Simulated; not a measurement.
# The stack of H-CC-F chair under hBN, upper layer turned by 180° under a gate, part 2 of 3

How does the stack of H-CC-F chair under hBN, upper layer turned by 180° take up charge from its gate?

Plane-wave DFT, LDA, built-in PAW.

So far. Step 2 (Relaxation): The lattice constant a goes from 2.510 to 2.507 Å.

### 3. Gated layer, added electrons 0

The slab is cut off from its images along the normal. A charged sheet stands for each gate, the layer takes the opposite charge, and a barrier ahead of the sheet keeps electrons from leaking to it. The uncharged case sets the zero; a dense mesh is needed because few carriers fill a small part of the zone.

The cell differs from the one that the last finished run ended in (c 42.357 → 41.151 Å).

input.yaml reads:

```yaml
crystal:
  lattice:
    - [2.5074300408, 0.0, 0.0]
    - [-1.2537150204, 2.1714981135, 0.0]
    - [0.0, 0.0, 41.1510833254]
  atoms:
    - { symbol: F, position: [0.6666666667, 0.3333333333, 0.4337674384] }
    - { symbol: C, position: [0.6666666667, 0.3333333333, 0.4667161356] }
    - { symbol: C, position: [0.3333333333, 0.6666666667, 0.4782333327] }
    - { symbol: H, position: [0.3333333333, 0.6666666667, 0.5052133077] }
    - { symbol: "N", position: [0.6666666667, 0.3333333333, 0.5662325616] }
    - { symbol: B, position: [0.0, 0.0, 0.5661768761] }
  periodic: [true, true, false]
  symmetry: { detect: true }
kpoints:
  mp_grid: { grid: [48, 48, 1] }
  band_path:
    path: [[0, 0, 0], [0.5, 0, 0], [0.33333333, 0.33333333, 0], [0, 0, 0]]
    npoints: 16
hamiltonian:
  xc: lda
scf:
  occupations: { method: fermi_dirac, width: 0.05 }
  convergence: { dr2_threshold: 1.0e-10 }
output:
  forces: true
  eigenvalues: true
  dos: { projected: true, e_range: [-3, 3], de: 0.01 }
  write_potential: true
  write_density: true
  volumetric_format: npy
  elf: true
external_charges:
  - { charge: 0, barrier: 10, axis: 3, height: 25.801, sigma: 0.25 }
```

Run with:

```bash
$ dft run input.yaml --threads 4 --pin off --max-ram 6144MiB --backend cpu --events-out ev --progress --plain --runs-dir out
```

Numbers of over 12 decimals in the logs are rounded to 6 here.

What it wrote:

```text
[...]
Crystal: 6 atoms, lattice volume = 224.063 Å³
Basis set: ecut = 420 eV, 4379 PW (Γ)
Bands: 18, of which v1, the nominal top of the filled ones, is band 12 counted from 1 (11 counted from 0)
Symmetry: 6 space group operations
[...]
k-points: 217 of 2304 (time reversal used)
[...]
SCF iter   1: F=—  HF=-1820.991565 eV  |F-HF|=—  |Δ(HF+E_count)|=         —  Δρ=5.57e-3  dr2=3.50e-1  ethr=1.77e-3  ⟨swp⟩=13.0  Hψ=39858  notcnv=0  defer=124
[...]
SCF iter  11: F=-1820.896681 eV  HF=-1820.896681 eV  |F-HF|=2.27e-13  |Δ(HF+E_count)|=  3.00e-11  Δρ=8.86e-8  dr2=1.07e-11  ethr=1.00e-12  ⟨swp⟩=25.7  Hψ=37351  notcnv=0
SCF 1 converged in 11 iterations: F = -1820.896681 eV  dr2 = 1.07e-11
[...]
NSCF: frozen V_eff on 49 k-points
[...]
SCF converged after 11 iterations
Free energy (F): -1820.896681 eV
[...]
Internal energy: -1820.896681 eV  (E = F + TS)
E sigma→0 (E₀):  -1820.896681 eV
Fermi energy:    -5.041583 eV
[...]
--- Forces (eV/Å), atoms and charges each counted from 1 ---
  atom   1  F     -0.00000000    -0.00000000    -0.00145879
  atom   2  C      0.00000000     0.00000000     0.00006831
  atom   3  C      0.00000000    -0.00000000     0.00003682
  atom   4  H      0.00000000     0.00000000    -0.00027598
  atom   5  N      0.00000000    -0.00000000    -0.00722717
  atom   6  B      0.00000000     0.00000000    -0.04396235
  external charge   1     0.00000000     0.00000000     0.05229191
  max |Σ_I F_I| component, the external charges' with the atoms': 5.27e-4 eV/Å
--- Band table (eV; the first three rows and the last of 217) ---
  k-point 0: bands = [... 8 lower, -9.1626, -9.1626, -5.9435, -5.9435, -2.9960, -0.5950, 1.8545, 2.2542, ... 2 higher]
  k-point 1: bands = [... 8 lower, -9.1860, -9.1720, -5.9809, -5.9580, -2.9801, -0.5811, 1.8521, 2.2691, ... 2 higher]
  k-point 2: bands = [... 8 lower, -9.2560, -9.2005, -6.0898, -6.0007, -2.9334, -0.5411, 1.8430, 2.3105, ... 2 higher]
  k-point 216: bands = [... 8 lower, -12.0995, -9.6782, -8.6051, -8.6041, -4.1112, 2.1273, 2.1287, 2.5302, ... 2 higher]
```

Wall time 42 s (4 threads of Arm Neoverse V2, shared host); peak memory 1.1 GiB; 2.8 min of CPU time.

Numbers from this step:

- gap along the path: 1.832 eV
- smallest direct gap along the path: 2.947 eV
- gap, the smaller of path and mesh: 1.832 eV
- potential beyond the upper barrier and gate, less the barrier, from the Fermi level: 2.456 eV

Running mean over a fixed 2.7 Å (it still follows the layers) of the planar mean; beyond a gate it holds the 10 eV model barrier. The electron's electrostatic potential energy less the Fermi level by z:

| z (Å) | electron's electrostatic potential energy less the Fermi level (eV) |
| --- | --- |
| 4 | 7.63 |
| 5 | 7.63 |
| 6 | 7.63 |
| 7 | 7.63 |
| 8 | 7.63 |
| 9 | 7.63 |
| 10 | 7.63 |
| 11 | 7.63 |
| 12 | 7.63 |
| 13 | 7.63 |
| 14 | 7.63 |
| 15 | 7.62 |
| 16 | 7.27 |
| 17 | 3.13 |
| 18 | -3.41 |
| 19 | -9.91 |
| 20 | -8.78 |
| 21 | -2.37 |
| 22 | -4.64 |
| 23 | -8.59 |
| 24 | -8.04 |
| 25 | 2.22 |
| 26 | 8.13 |
| 27 | 11.7 |
| 28 | 12.5 |
| 29 | 12.5 |
| 30 | 12.5 |
| 31 | 12.5 |
| 32 | 12.5 |
| 33 | 12.5 |
| 34 | 12.5 |
| 35 | 12.5 |
| 36 | 12.5 |
| 37 | 12.5 |

The density of states has structure finer than the step of the table below, so its rows give means over 0.25 eV, whole bins alone (the curve runs from -3 to 2.92 eV). Peaks (eV: height): -2.590: 2.27, 1.110: 2.83.

Table of density of states by energy, zero at the Fermi level of the run, which the smearing sets inside the gap; means over each step:

| energy (eV) | density of states (states/eV a cell) |
| --- | --- |
| -2.75 | 1.46 |
| -2.50 | 1.49 |
| -2.25 | 0.898 |
| -2.00 | 0.674 |
| -1.75 | 0.534 |
| -1.50 | 0.438 |
| -1.25 | 0.369 |
| -1.00 | 0.282 |
| -0.75 | 0 |
| -0.50 | 0 |
| -0.25 | 0 |
| 0.00 | 0 |
| 0.25 | 0 |
| 0.50 | 0 |
| 0.75 | 0 |
| 1.00 | 0.729 |
| 1.25 | 0.967 |
| 1.50 | 0.565 |
| 1.75 | 0.450 |
| 2.00 | 0.445 |
| 2.25 | 0.573 |
| 2.50 | 0.573 |
| 2.75 | 0.576 |

Projected DOS per atom over height of the atomic layer and energy from the Fermi level. Layers: F C C H BN from below.

Values in states/eV, 22 rows by 5 columns, each cell a mean:
```
0.02 0.01 0.05 0.07 0.18
0.01 0.01 0.04 0.07 0.18
0.01 0.01 0.04 0.06 0.19
0.00 0.00 0.01 0.02 0.19
0.00 0.00 0.00 0.00 0.22
0.00 0.00 0.01 0.00 0.28
0.00 0.00 0.01 0.00 0.57
0.00 0.00 0.00 0.00 0.11
0.00 0.00 0.00 0.00 0.00
0.00 0.00 0.00 0.00 0.00
0.00 0.00 0.00 0.00 0.00
0.00 0.00 0.00 0.00 0.00
0.00 0.00 0.00 0.00 0.00
0.00 0.00 0.00 0.00 0.00
0.09 0.06 0.10 0.00 0.00
0.15 0.08 0.14 0.00 0.00
0.20 0.08 0.15 0.00 0.00
0.29 0.09 0.17 0.00 0.00
0.42 0.09 0.20 0.00 0.00
0.65 0.10 0.25 0.00 0.00
1.16 0.13 0.35 0.00 0.00
0.98 0.08 0.25 0.01 0.00
```
Columns: height of the atomic layer (Å) from 17.9 to 23.3 (not evenly spaced); rows upwards: energy from the Fermi level (eV) from -2.98 to 2.92.

The electronic bands at the labelled points (eV, zero at the Fermi level of the run, which the smearing sets inside the gap):

| point | band 9 | band 10 | band 11 | band 12 | band 13 | band 14 | band 15 | band 16 |
| --- | --- | --- | --- | --- | --- | --- | --- | --- |
| Γ | -4.12 | -4.12 | -0.90 | -0.90 | 2.05 | 4.45 | 6.90 | 7.30 |
| halfway | -5.66 | -5.23 | -3.48 | -2.00 | 3.62 | 4.92 | 5.98 | 7.24 |
| M | -6.22 | -4.52 | -4.27 | -2.60 | 1.06 | 5.16 | 5.81 | 6.67 |
| halfway | -6.91 | -4.35 | -4.10 | -3.26 | 1.10 | 5.84 | 7.60 | 8.15 |
| K | -7.06 | -4.64 | -3.56 | -3.56 | 0.93 | 7.17 | 7.17 | 7.57 |
| halfway | -6.58 | -5.47 | -3.55 | -2.68 | 4.00 | 4.74 | 6.83 | 7.85 |
| Γ | -4.12 | -4.12 | -0.90 | -0.90 | 2.05 | 4.45 | 6.90 | 7.30 |

ELF in the ca plane at fractional y = 0.333, with atoms of F and C and N within 0.2 Å of it. It is the smooth field of the valence electrons, not physical close to the nuclei.

Ten even steps from '0' (0.00) to '9' (0.83), each cell a mean:
```
00002699855996211004899986310000000000000000
00003798884464100015985797420000000000000000
00003896793044100016971598520000000000000000
00002799875675100015896897410000000000000000
00001599745996332003799985200000000000000000
00000133214886576101467652100000000000000000
00000000003665687201344432000000000000000000
00000245314886565102578763100000000000000000
```
Columns run along c (16.0 Å, from fractional 0.37 to 0.76 of the cell), rows up along a (2.5 Å). Atoms in or near the plane, at fractional coordinates: F at (0.43, 0.67), C at (0.47, 0.67), N at (0.57, 0.67).

Electrostatic potential energy in the ca plane at fractional y = 0.333, with atoms of F and C and N within 0.2 Å of it. With pseudopotentials it is smooth inside the atoms' cores, unlike the true potential.

Ten even steps from '0' (-54 eV) to '9' (7 eV), each cell a mean:
```
99999999874465347788888763368888899999999999
99999999841132005788888730047888899999999999
99999999830020005788888720037888899999999999
99999999852143016788888740057888899999999999
99999999986676457788888764478888899999999999
99999999998887766788888776677888899999999999
99999999998887766778888776677888899999999999
99999999998887767788888776677888899999999999
```
Columns run along c (16.0 Å, from fractional 0.34 to 0.73 of the cell; values clipped at the 3rd and 97th percentile), rows up along a (2.5 Å). Atoms in or near the plane, at fractional coordinates: F at (0.43, 0.67), C at (0.47, 0.67), N at (0.57, 0.67).

Valence density in the ca plane at fractional y = 0.333, with atoms of F and C and N within 0.2 Å of it. It is the smooth field of the valence electrons, not physical close to the nuclei.

Ten steps, logarithmic in the rise over the least value, from '0' (0 e/Å³) to '9' (11 e/Å³), each cell a mean:
```
00000000246644554211001246642100000000000000
00000000369865654210001367753100000000000000
00000000379976654210001367763100000000000000
00000000268865554210001357753100000000000000
00000000135544554211001245542100000000000000
00000000012222444321101234431000000000000000
00000000011112344321100133321000000000000000
00000000023323444321001234431000000000000000
```
Columns run along c (16.0 Å, from fractional 0.34 to 0.73 of the cell), rows up along a (2.5 Å). Atoms in or near the plane, at fractional coordinates: F at (0.43, 0.67), C at (0.47, 0.67), N at (0.57, 0.67).

The gap, the smaller of path and mesh, is 1.832 eV.

### 4. Gated layer, added electrons 0.5×10¹³ per cm²

input.yaml, the sections that differ from step 3:

```yaml
total_charge: -0.002722
kpoints:
  mp_grid: { grid: [48, 48, 1] }
output:
  forces: true
  eigenvalues: true
  write_potential: true
  write_density: true
  volumetric_format: npy
external_charges:
  - { charge: 0, barrier: 10, axis: 3, height: 25.801, sigma: 0.25 }
  - { charge: 0.002722, axis: 3, height: 27.301, sigma: 0.33 }
# crystal, hamiltonian, scf: as in step 3
```

What it wrote:

```text
[...]
Crystal: 6 atoms, lattice volume = 224.063 Å³
Basis set: ecut = 420 eV, 4379 PW (Γ)
Bands: 19, of which v1, the nominal top of the filled ones, is band 12 counted from 1 (11 counted from 0)
Symmetry: 6 space group operations
[...]
k-points: 217 of 2304 (time reversal used)
[...]
SCF iter   1: F=—  HF=-1824.212584 eV  |F-HF|=—  |Δ(HF+E_count)|=         —  Δρ=6.74e-2  dr2=9.06e0  ethr=3.10e-3  ⟨swp⟩=14.7  Hψ=43564  notcnv=0  defer=1
[...]
SCF iter  16: F=-1820.900946 eV  HF=-1820.900946 eV  |F-HF|=7.16e-11  |Δ(HF+E_count)|=  9.69e-11  Δρ=1.93e-7  dr2=7.37e-11  ethr=1.00e-12  ⟨swp⟩=24.2  Hψ=46876  notcnv=0
SCF 1 converged in 16 iterations: F = -1820.900946 eV  dr2 = 7.37e-11
[...]
SCF converged after 16 iterations
Free energy (F): -1820.900946 eV
[...]
Internal energy: -1820.900292 eV  (E = F + TS)
E sigma→0 (E₀):  -1820.900619 eV
Entropy (-TS):   -0.000653 eV (-0.109 meV/atom)
Fermi energy:    -4.096587 eV
[...]
--- Forces (eV/Å), atoms and charges each counted from 1 ---
  atom   1  F     -0.00000000    -0.00000000    -0.00150368
  atom   2  C      0.00000000     0.00000000     0.00026081
  atom   3  C      0.00000000    -0.00000000    -0.00012924
  atom   4  H     -0.00000000     0.00000000     0.00032210
  atom   5  N      0.00000000    -0.00000000     0.00434680
  atom   6  B      0.00000000     0.00000000    -0.05703596
  external charge   1     0.00000000     0.00000000     0.05332979
  external charge   2     0.00000000     0.00000000    -0.00012271
  max |Σ_I F_I| component, the external charges' with the atoms': 5.32e-4 eV/Å
--- Band table (eV; the first three rows and the last of 217) ---
  k-point 0: bands = [... 8 lower, -9.0261, -9.0261, -5.8070, -5.8070, -2.8760, -0.5077, 1.9834, 2.3907, ... 3 higher]
  k-point 1: bands = [... 8 lower, -9.0495, -9.0356, -5.8444, -5.8215, -2.8601, -0.4939, 1.9814, 2.4054, ... 3 higher]
  k-point 2: bands = [... 8 lower, -9.1195, -9.0640, -5.9533, -5.8642, -2.8135, -0.4540, 1.9731, 2.4465, ... 3 higher]
  k-point 216: bands = [... 8 lower, -11.9629, -9.5418, -8.4778, -8.4676, -3.9833, 2.2616, 2.2652, 2.6610, ... 3 higher]
```

Run time: 53 s. Hardware: 4 threads; peak memory 1.1 GiB; 3.5 min of CPU time.

This step gave:

```yaml
energy_at_zero_smearing: -1820.9006 eV
potential_beyond_the_upper_barrier_and_gate_less_the_barrier_from_the_fermi_level: 1.375 eV
```

Force by atom:

| atom | x (eV/Å) | y (eV/Å) | z (eV/Å) | size |
| --- | --- | --- | --- | --- |
| F1 | 0.0000 | 0.0000 | -0.0015 | 0.0015 |
| C2 | 0.0000 | 0.0000 | 0.0003 | 0.0003 |
| C3 | 0.0000 | 0.0000 | -0.0001 | 0.0001 |
| H4 | 0.0000 | 0.0000 | 0.0003 | 0.0003 |
| N5 | 0.0000 | 0.0000 | 0.0043 | 0.0043 |
| B6 | 0.0000 | 0.0000 | -0.0570 | 0.0570 |

Against the uncharged case this takes +1.08 V.

### 5. Gated layer, added electrons -0.5×10¹³ per cm²

input.yaml: that of step 4 with these lines changed.

```diff
@@ -14,3 +14,3 @@
   symmetry: { detect: true }
-total_charge: -0.002722
+total_charge: 0.002722
 kpoints:
@@ -30,2 +30,2 @@
   - { charge: 0, barrier: 10, axis: 3, height: 25.801, sigma: 0.25 }
-  - { charge: 0.002722, axis: 3, height: 27.301, sigma: 0.33 }
+  - { charge: -0.002722, axis: 3, height: 27.301, sigma: 0.33 }
```

What it wrote:

```text
[...]
Crystal: 6 atoms, lattice volume = 224.063 Å³
Basis set: ecut = 420 eV, 4379 PW (Γ)
Bands: 18, of which v1, the nominal top of the filled ones, is band 12 counted from 1 (11 counted from 0)
Symmetry: 6 space group operations
[...]
k-points: 217 of 2304 (time reversal used)
[...]
--- Band table (eV; the first three rows and the last of 217) ---
  k-point 0: bands = [... 8 lower, -9.3581, -9.3581, -6.1363, -6.1363, -3.1133, -0.6554, 1.7027, 2.0638, ... 2 higher]
  k-point 1: bands = [... 8 lower, -9.3814, -9.3676, -6.1737, -6.1508, -3.0973, -0.6414, 1.6990, 2.0797, ... 2 higher]
  k-point 2: bands = [... 8 lower, -9.4510, -9.3960, -6.2827, -6.1936, -3.0504, -0.6008, 1.6865, 2.1234, ... 2 higher]
  k-point 216: bands = [... 8 lower, -12.2835, -9.8740, -8.7953, -8.6807, -4.1878, 1.9498, 1.9660, 2.4100, ... 2 higher]
[key lines of the parts left out:]
SCF converged after 15 iterations
Free energy (F): -1820.887398 eV
Fermi energy:    -6.054350 eV
```

Elapsed: 48 s, on 4 threads; peak memory 1.1 GiB.

Against the uncharged case this takes -1.21 V.

### 6. Gated layer, added electrons 2×10¹³ per cm²

input.yaml: that of step 5 with these lines changed.

```diff
@@ -14,3 +14,3 @@
   symmetry: { detect: true }
-total_charge: 0.002722
+total_charge: -0.01089
 kpoints:
@@ -30,2 +30,2 @@
   - { charge: 0, barrier: 10, axis: 3, height: 25.801, sigma: 0.25 }
-  - { charge: -0.002722, axis: 3, height: 27.301, sigma: 0.33 }
+  - { charge: 0.01089, axis: 3, height: 27.301, sigma: 0.33 }
```

What it wrote:

```text
[...]
Crystal: 6 atoms, lattice volume = 224.063 Å³
Basis set: ecut = 420 eV, 4379 PW (Γ)
Bands: 19, of which v1, the nominal top of the filled ones, is band 12 counted from 1 (11 counted from 0)
Symmetry: 6 space group operations
[...]
k-points: 217 of 2304 (time reversal used)
[...]
--- Band table (eV; the first three rows and the last of 217) ---
  k-point 0: bands = [... 8 lower, -8.6179, -8.6179, -5.3986, -5.3986, -2.5215, -0.2466, 2.3697, 2.7991, ... 3 higher]
  k-point 1: bands = [... 8 lower, -8.6413, -8.6273, -5.4361, -5.4132, -2.5056, -0.2329, 2.3686, 2.8134, ... 3 higher]
  k-point 2: bands = [... 8 lower, -8.7113, -8.6558, -5.5450, -5.4559, -2.4591, -0.1932, 2.3628, 2.8534, ... 3 higher]
  k-point 216: bands = [... 8 lower, -11.5544, -9.1336, -8.0969, -8.0593, -3.6010, 2.6632, 2.6732, 3.0512, ... 3 higher]
[key lines of the parts left out:]
SCF converged after 16 iterations
Free energy (F): -1820.908925 eV
Fermi energy:    -3.640168 eV
```

It took 52 s on 4 threads; peak memory 1.1 GiB; 3.5 min of CPU time.

Against the uncharged case this takes +1.95 V.

### 7. Gated layer, added electrons -2×10¹³ per cm²

input.yaml: that of step 6 with these lines changed.

```diff
@@ -14,3 +14,3 @@
   symmetry: { detect: true }
-total_charge: -0.01089
+total_charge: 0.01089
 kpoints:
@@ -30,2 +30,2 @@
   - { charge: 0, barrier: 10, axis: 3, height: 25.801, sigma: 0.25 }
-  - { charge: 0.01089, axis: 3, height: 27.301, sigma: 0.33 }
+  - { charge: -0.01089, axis: 3, height: 27.301, sigma: 0.33 }
```

What it wrote:

```text
[...]
Crystal: 6 atoms, lattice volume = 224.063 Å³
Basis set: ecut = 420 eV, 4379 PW (Γ)
Bands: 18, of which v1, the nominal top of the filled ones, is band 12 counted from 1 (11 counted from 0)
Symmetry: 6 space group operations
[...]
k-points: 217 of 2304 (time reversal used)
[...]
--- Band table (eV; the first three rows and the last of 217) ---
  k-point 0: bands = [... 8 lower, -9.9469, -9.9469, -6.7166, -6.7166, -3.4832, -0.8369, 1.2455, 1.4906, ... 2 higher]
  k-point 1: bands = [... 8 lower, -9.9697, -9.9563, -6.7541, -6.7312, -3.4669, -0.8223, 1.2367, 1.5104, ... 2 higher]
  k-point 2: bands = [... 8 lower, -10.0381, -9.9845, -6.8634, -6.7741, -3.4194, -0.7799, 1.2134, 1.5613, ... 2 higher]
  k-point 216: bands = [... 8 lower, -12.8373, -10.4632, -9.3708, -8.9083, -4.4185, 1.4101, 1.4770, 2.0415, ... 2 higher]
[key lines of the parts left out:]
SCF converged after 16 iterations
Free energy (F): -1820.852609 eV
Fermi energy:    -6.718233 eV
```

It took 49 s on 4 threads; peak memory 1.1 GiB; 3.3 min of CPU time.

Against the uncharged case this takes -2.47 V.

### 8. Gated layer, added electrons 6×10¹³ per cm²

input.yaml, the sections that differ from step 7:

```yaml
total_charge: -0.032669
kpoints:
  mp_grid: { grid: [48, 48, 1] }
  band_path:
    path: [[0, 0, 0], [0.5, 0, 0], [0.33333333, 0.33333333, 0], [0, 0, 0]]
    npoints: 16
output:
  forces: true
  eigenvalues: true
  dos: { projected: true, e_range: [-3, 3], de: 0.01 }
  write_potential: true
  write_density: true
  volumetric_format: npy
  elf: true
external_charges:
  - { charge: 0, barrier: 10, axis: 3, height: 25.801, sigma: 0.25 }
  - { charge: 0.032669, axis: 3, height: 27.301, sigma: 0.33 }
# crystal, hamiltonian, scf: as in step 7
```

What it wrote:

```text
[...]
Crystal: 6 atoms, lattice volume = 224.063 Å³
Basis set: ecut = 420 eV, 4379 PW (Γ)
Bands: 19, of which v1, the nominal top of the filled ones, is band 12 counted from 1 (11 counted from 0)
Symmetry: 6 space group operations
[...]
k-points: 217 of 2304 (time reversal used)
[...]
--- Band table (eV; the first three rows and the last of 217) ---
  k-point 0: bands = [... 8 lower, -7.5397, -7.5397, -4.3203, -4.3203, -1.6254, 0.4519, 3.3916, 3.8777, ... 3 higher]
  k-point 1: bands = [... 8 lower, -7.5632, -7.5492, -4.3577, -4.3348, -1.6098, 0.4656, 3.3929, 3.8909, ... 3 higher]
  k-point 2: bands = [... 8 lower, -7.6333, -7.5777, -4.4666, -4.3775, -1.5638, 0.5052, 3.3932, 3.9282, ... 3 higher]
  k-point 216: bands = [... 8 lower, -10.4755, -8.0555, -7.0901, -6.9809, -2.5915, 3.7225, 3.7507, 4.0744, ... 3 higher]
[key lines of the parts left out:]
SCF converged after 17 iterations
Free energy (F): -1820.899377 eV
Fermi energy:    -2.566120 eV
```

Elapsed: 55 s, on 4 threads; peak memory 1.1 GiB.

Against the uncharged case this takes +4.10 V.

### 9. Gated layer, added electrons -6×10¹³ per cm²

input.yaml: that of step 8 with these lines changed.

```diff
@@ -14,3 +14,3 @@
   symmetry: { detect: true }
-total_charge: -0.032669
+total_charge: 0.032669
 kpoints:
@@ -35,2 +35,2 @@
   - { charge: 0, barrier: 10, axis: 3, height: 25.801, sigma: 0.25 }
-  - { charge: 0.032669, axis: 3, height: 27.301, sigma: 0.33 }
+  - { charge: -0.032669, axis: 3, height: 27.301, sigma: 0.33 }
```

What it wrote:

```text
[...]
Crystal: 6 atoms, lattice volume = 224.063 Å³
Basis set: ecut = 420 eV, 4379 PW (Γ)
Bands: 18, of which v1, the nominal top of the filled ones, is band 12 counted from 1 (11 counted from 0)
Symmetry: 6 space group operations
[...]
k-points: 217 of 2304 (time reversal used)
[...]
--- Band table (eV; the first three rows and the last of 217) ---
  k-point 0: bands = [... 8 lower, -10.8575, -10.8575, -8.2740, -8.2740, -4.5692, -1.4044, -0.0475, -0.0475, ... 2 higher]
  k-point 1: bands = [... 8 lower, -10.8931, -10.8745, -8.3117, -8.2887, -4.5522, -1.3890, -0.0776, -0.0135, ... 2 higher]
  k-point 2: bands = [... 8 lower, -10.9991, -10.9249, -8.4217, -8.3320, -4.5026, -1.3447, -0.1059, 0.0659, ... 2 higher]
  k-point 216: bands = [... 8 lower, -14.3242, -12.0450, -10.9136, -9.5200, -5.0423, -0.0462, 0.1438, 1.0107, ... 2 higher]
[key lines of the parts left out:]
SCF converged after 13 iterations
Free energy (F): -1820.712961 eV
Fermi energy:    -8.373562 eV
```

Elapsed: 49 s, on 4 threads; peak memory 1.1 GiB; 3.2 min of CPU time.

Against the uncharged case this takes -5.71 V.

(Continued in part 3 of 3.)

[Logs are printed without paths, hosts, clocks, repeated set-up lines and the standing remarks that a program may print on its own settings, such as how far it seeks lower states.]

[Hosts, paths, dates, database ids (printed as entryN), source tags and the programs' standing remarks are cut or masked in the printed files.]

[Maps of the electrostatic potential energy from the program leave out the sawtooth potential of an applied field or a dipole correction, so their vacuum need not be flat; planar profiles and work functions include it.]
